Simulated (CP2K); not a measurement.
# NEXAFS of 2-methylpyridine from linear-response TDDFT, part 3 of 3

Where do the core excitations of 2-methylpyridine lie (C K edge), and which settings decide that?

CP2K 2026.2; core excitations of 2-methylpyridine by linear-response TDDFT with core-valence separation.

So far. Step 2 (Relaxing the start structure): The optimisation converged. Bond lengths (Å): C1–C2 1.507, C2–C3 1.406, C2–N7 1.349, C3–C4 1.392, C4–C5 1.397, C5–C6 1.395, C6–N7 1.346, C–H 1.089 to 1.100. Step 4 (GW2X correction, C K edge): Against PBEh(45%) in aug-cc-pVDZ, the leading lines move by +6.34 eV (C1, to 290.10), +5.49 eV (C2, to 287.43), +5.71 eV (C3, to 287.08), +5.88 eV (C4, to 287.08), +5.77 eV (C5, to 287.27) and +5.77 eV (C6, to 287.44).

**6. Another basis, C K edge**

Level of this step: core excitations by linear-response TDDFT with core-valence separation, all-electron GAPW, PBEh(45%) (CP2K).

Changed: basis from aug-cc-pVDZ to aug-pc-1.

Input file run.inp:

```
&GLOBAL
  PROJECT mol
  RUN_TYPE ENERGY
  PRINT_LEVEL LOW
  PREFERRED_DIAG_LIBRARY SCALAPACK
&END GLOBAL
&FORCE_EVAL
  &DFT
    BASIS_SET_FILE_NAME EMSL_BASIS_SETS
    POTENTIAL_FILE_NAME POTENTIAL
    AUTO_BASIS RI_XAS MEDIUM
    CHARGE 0
    &MGRID
      CUTOFF 300
      REL_CUTOFF 50
      NGRIDS 5
    &END MGRID
    &QS
      METHOD GAPW
    &END QS
    &POISSON
      PERIODIC NONE
      PSOLVER WAVELET
    &END POISSON
    &SCF
      SCF_GUESS ATOMIC
      EPS_SCF 1.0E-07
      MAX_SCF 60
    &END SCF
    &XC
      &XC_FUNCTIONAL
        &HYB_GGA_XC_PBEH
          _BETA 0.45
        &END HYB_GGA_XC_PBEH
      &END XC_FUNCTIONAL
      &HF
        FRACTION 0.45
        &MEMORY
          MAX_MEMORY 6000
        &END MEMORY
      &END HF
    &END XC
    &XAS_TDP
      &DONOR_STATES
        DEFINE_EXCITED BY_INDEX
        ATOM_LIST 1 2 3 4 5 6
        STATE_TYPES 1s 1s 1s 1s 1s 1s
        N_SEARCH 7
        LOCALIZE
      &END DONOR_STATES
      TAMM_DANCOFF T
      N_EXCITED 30
      GRID C 150 200
      &KERNEL
        RI_REGION 3
        &XC_FUNCTIONAL
          &HYB_GGA_XC_PBEH
            _BETA 0.45
          &END HYB_GGA_XC_PBEH
        &END XC_FUNCTIONAL
        &EXACT_EXCHANGE
          FRACTION 0.45
        &END EXACT_EXCHANGE
      &END KERNEL
    &END XAS_TDP
    &LOCALIZE
    &END LOCALIZE
  &END DFT
  &SUBSYS
    &CELL
      ABC 14 14 14
      PERIODIC NONE
    &END CELL
    &TOPOLOGY
      &CENTER_COORDINATES
      &END CENTER_COORDINATES
    &END TOPOLOGY
    &COORD
      C     2.213053   -0.254719    0.156264
      C     0.712514   -0.167159    0.053177
      C     0.059954    1.077575    0.016700
      C    -1.327773    1.120560   -0.087318
      C    -2.034533   -0.083004   -0.149375
      C    -1.306834   -1.272505   -0.103319
      N     0.034542   -1.332008   -0.006217
      H     2.697779    0.258012   -0.687485
      H     2.577058    0.222479    1.077784
      H     2.523183   -1.304974    0.155994
      H     0.642279    1.997940    0.070202
      H    -1.850630    2.076837   -0.118793
      H    -3.120585   -0.102335   -0.231348
      H    -1.820007   -2.236700   -0.146267
    &END COORD
    &KIND C
      BASIS_SET aug-pc-1
      POTENTIAL ALL
    &END KIND
    &KIND N
      BASIS_SET aug-pc-1
      POTENTIAL ALL
    &END KIND
    &KIND H
      BASIS_SET aug-pc-1
      POTENTIAL ALL
    &END KIND
  &END SUBSYS
&END FORCE_EVAL
```

Launch:

```bash
$ OMP_NUM_THREADS=2 cp2k.psmp -i run.inp -o run.out
```

Numbers of over 12 decimals in the logs are rounded to 6 here.

The program printed:

```text
 [... SCF ...]
 Total energy:                                              -287.240952
 [...]
  # Start of calculations for donor state of type 1s for atom   4 of kind C
    The following localized MO(s) have been associated with the donor state(s)
    based on the overlap with the components of a minimal STO basis:
                                             Spin   MO index     overlap(sum)
                                                1          4          0.98676
[...]
Mulliken population analysis retricted to the associated MO(s) yields:
                                                  Spin  MO index     charge
                                                     1         2      0.988
    Calculations done:
    First singlet XAS excitation energy (eV):                281.666926
  !===========================================================================!
  !     End of TDDFPT driven X-rays absorption spectroscopy calculations      !
  !===========================================================================!
 ENERGY| Total FORCE_EVAL ( QS ) energy [hartree]           -287.240952
```

Elapsed: 2.7 min, on 2 threads of Arm Neoverse V1, shared host; peak memory 2.8 GiB.

Against PBEh(45%) in aug-cc-pVDZ, the leading lines move by -0.24 eV (C1, to 283.52), -0.27 eV (C2, to 281.67), -0.24 eV (C3, to 281.13), -0.25 eV (C4, to 280.95), -0.26 eV (C5, to 281.24) and -0.25 eV (C6, to 281.42).

```
                     atom  energy (eV)  states  strength, one atom
 C1 (bonded to C and 3 H)       283.33       1              0.0028
                                283.52       1              0.0068
                                284.42       1              0.0122
                                284.50       1              0.0154
 C2 (bonded to 2 C and N)       281.67       1              0.0624
                                286.66       1              0.0034
                                287.33       1              0.0025
                                287.61       1              0.0034
 C3 (bonded to 2 C and H)       281.13       1              0.0498
                                283.98       1              0.0108
                                285.05       1              0.0040
                                285.29       1              0.0028
 C4 (bonded to 2 C and H)       280.95       1              0.0576
                                284.26       1              0.0116
                                285.44       1              0.0027
                                285.73       1              0.0025
 C5 (bonded to 2 C and H)       281.24       1              0.0526
                                283.94       1              0.0109
                                284.94       1              0.0018
                                285.42       1              0.0020
C6 (bonded to C, N and H)       281.42       1              0.0588
                                284.88       1              0.0109
                                285.69       1              0.0028
                                286.20       1              0.0024
```

**7. Another input, C K edge**

In this try the input is made faulty on purpose, to show what that does.

Input file run.inp:

```
&GLOBAL
  PROJECT mol
  RUN_TYPE ENERGY
  PRINT_LEVEL LOW
  PREFERRED_DIAG_LIBRARY SCALAPACK
&END GLOBAL
&FORCE_EVAL
  &DFT
    BASIS_SET_FILE_NAME EMSL_BASIS_SETS
    POTENTIAL_FILE_NAME POTENTIAL
    AUTO_BASIS RI_XAS MEDIUM
    CHARGE 0
    &MGRID
      CUTOFF 300
      REL_CUTOFF 50
      NGRIDS 5
    &END MGRID
    &QS
      METHOD GAPW
    &END QS
    &POISSON
      PERIODIC NONE
      PSOLVER WAVELET
    &END POISSON
    &SCF
      SCF_GUESS ATOMIC
      EPS_SCF 1.0E-07
      MAX_SCF 60
    &END SCF
    &XC
      &XC_FUNCTIONAL
        &HYB_GGA_XC_PBEH
          _BETA 0.45
        &END HYB_GGA_XC_PBEH
      &END XC_FUNCTIONAL
      &HF
        FRACTION 0.45
        &MEMORY
          MAX_MEMORY 6000
        &END MEMORY
      &END HF
    &END XC
    &XAS_TDP
      &DONOR_STATES
        DEFINE_EXCITED BY_INDEX
        ATOM_LIST 1 2 3 4 5 6
        STATE_TYPES 1s 1s 1s 1s 1s 1s
        N_SEARCH 7
        LOCALIZE
      &END DONOR_STATES
      TAMM_DANCOFF T
      N_EXCITED 30
      GRID C 150 200
      &KERNEL
        RI_REGION 3
        &XC_FUNCTIONAL
          &HYB_GGA_XC_PBEH
            _BETA 0.45
          &END HYB_GGA_XC_PBEH
        &END XC_FUNCTIONAL
        &EXACT_EXCHANGE
          FRACTION 0.45
        &END EXACT_EXCHANGE
      &END KERNEL
    &END XAS_TDP
    &LOCALIZE
    &END LOCALIZE
  &END DFT
  &SUBSYS
    &CELL
      ABC 14 14 14
      PERIODIC NONE
    &END CELL
    &TOPOLOGY
      &CENTER_COORDINATES
      &END CENTER_COORDINATES
    &END TOPOLOGY
    &COORD
      C     2.213053   -0.254719    0.156264
      C     0.712514   -0.167159    0.053177
      C     0.059954    1.077575    0.016700
      C    -1.327773    1.120560   -0.087318
      C    -2.034533   -0.083004   -0.149375
      C    -1.306834   -1.272505   -0.103319
      N     0.034542   -1.332008   -0.006217
      H     2.697779    0.258012   -0.687485
      H     2.577058    0.222479    1.077784
      H     2.523183   -1.304974    0.155994
      H     0.642279    1.997940    0.070202
      H    -1.850630    2.076837   -0.118793
      H    -3.120585   -0.102335   -0.231348
      H    -1.820007   -2.236700   -0.146267
    &END COORD
    &KIND C
      BASIS_SET 3-21G*
      POTENTIAL ALL
    &END KIND
    &KIND N
      BASIS_SET 3-21G*
      POTENTIAL ALL
    &END KIND
    &KIND H
      BASIS_SET 3-21G*
      POTENTIAL ALL
    &END KIND
  &END SUBSYS
&END FORCE_EVAL
```

The program printed:

```text
 [... SCF ...]
 Total energy:                                              -285.704907
 [...]
  # Start of calculations for donor state of type 1s for atom   4 of kind C
    The following localized MO(s) have been associated with the donor state(s)
    based on the overlap with the components of a minimal STO basis:
                                             Spin   MO index     overlap(sum)
                                                1          4          0.99006
[...]
Mulliken population analysis retricted to the associated MO(s) yields:
                                                  Spin  MO index     charge
                                                     1         2      0.995
    Calculations done:
    First singlet XAS excitation energy (eV):                280.709544
  !===========================================================================!
  !     End of TDDFPT driven X-rays absorption spectroscopy calculations      !
  !===========================================================================!
 ENERGY| Total FORCE_EVAL ( QS ) energy [hartree]           -285.704907
```

Elapsed: 48 s, on 2 threads; peak memory 1.5 GiB; 73 s of CPU time.

The input has a fault: the basis is far too small. Against PBEh(45%) in aug-cc-pVDZ, the leading lines move by -1.23 eV (C2, to 280.71), -1.32 eV (C3, to 280.05), -1.25 eV (C4, to 279.95), -1.36 eV (C5, to 280.14) and -1.27 eV (C6, to 280.40); the strength of C2's goes from 0.0594 to 0.0560. For C1 the rule picks another line of the list in the two runs, so no shift is given. The next line of C2 over the strength cut lies 6.32 eV higher, against 5.06.

```
                     atom  energy (eV)  states  strength, one atom
 C1 (bonded to C and 3 H)       284.39       1              0.0307
                                284.65       1              0.0341
                                284.79       1              0.0443
                                285.99       1              0.0059
 C2 (bonded to 2 C and N)       280.71       1              0.0560
                                287.03       1              0.0132
                                287.62       1              0.0047
                                287.80       1              0.0111
 C3 (bonded to 2 C and H)       280.05       1              0.0472
                                284.67       1              0.0279
                                286.68       1              0.0071
                                287.17       1              0.0045
 C4 (bonded to 2 C and H)       279.95       1              0.0526
                                284.85       1              0.0263
                                286.98       1              0.0070
                                287.65       1              0.0016
 C5 (bonded to 2 C and H)       280.14       1              0.0485
                                284.65       1              0.0263
                                286.56       1              0.0083
                                287.24       1              0.0040
C6 (bonded to C, N and H)       280.40       1              0.0531
                                285.71       1              0.0296
                                287.19       1              0.0071
                                287.54       1              0.0074
```

**8. The C K edge level by level**

```
           level  exact exchange (%)  C1 (eV)  C2 (eV)  C3 (eV)  C4 (eV)  C5 (eV)  C6 (eV)
       PBEh(45%)                  45  283.76*   281.94   281.37   281.20   281.50   281.67
       PBEh(60%)                  60  289.35*   285.83   285.48   285.17   285.58   285.61
PBEh(45%) + GW2X                  45  290.10*   287.43   287.08   287.08   287.27   287.44
```

Leading lines; a star marks one with a weaker line over the strength cut below it.

**9. What came out**

```json
{
  "C 1s ionisation energy, PBEh(45%) + GW2X": "C1 292.06, C2 292.71, C3 291.91, C4 292.45, C5 291.96 and C6 292.70 eV",
  "C K edge, leading lines, PBEh(45%) + GW2X": "C1 290.10 eV, C2 287.43 eV, C3 287.08 eV, C4 287.08 eV, C5 287.27 eV and C6 287.44 eV"
}
```

**Reading.** At PBEh(45%) + GW2X the leading lines run from C3 (bonded to 2 C and H) to C1 (bonded to C and 3 H) over 3.02 eV. Lines are vertical, at one geometry, with no vibrational structure. GW2X ionisation energies and lines can be off by 1 to 2 eV either way, and a good line position may hide errors that cancel. These values hold no scalar relativity, about 0.1 eV for C 1s. Rydberg lines, and the discretised continuum above threshold, depend on the basis and the box.

[Banner, clock and machine lines of the logs are left out without a mark of their own.]

[Logs are printed without paths, hosts, clocks, repeated set-up lines and the standing remarks that a program may print on its own settings, such as how far it seeks lower states.]

[Hosts, paths, dates, database ids (printed as entryN), source tags and the programs' standing remarks are cut or masked in the printed files.]
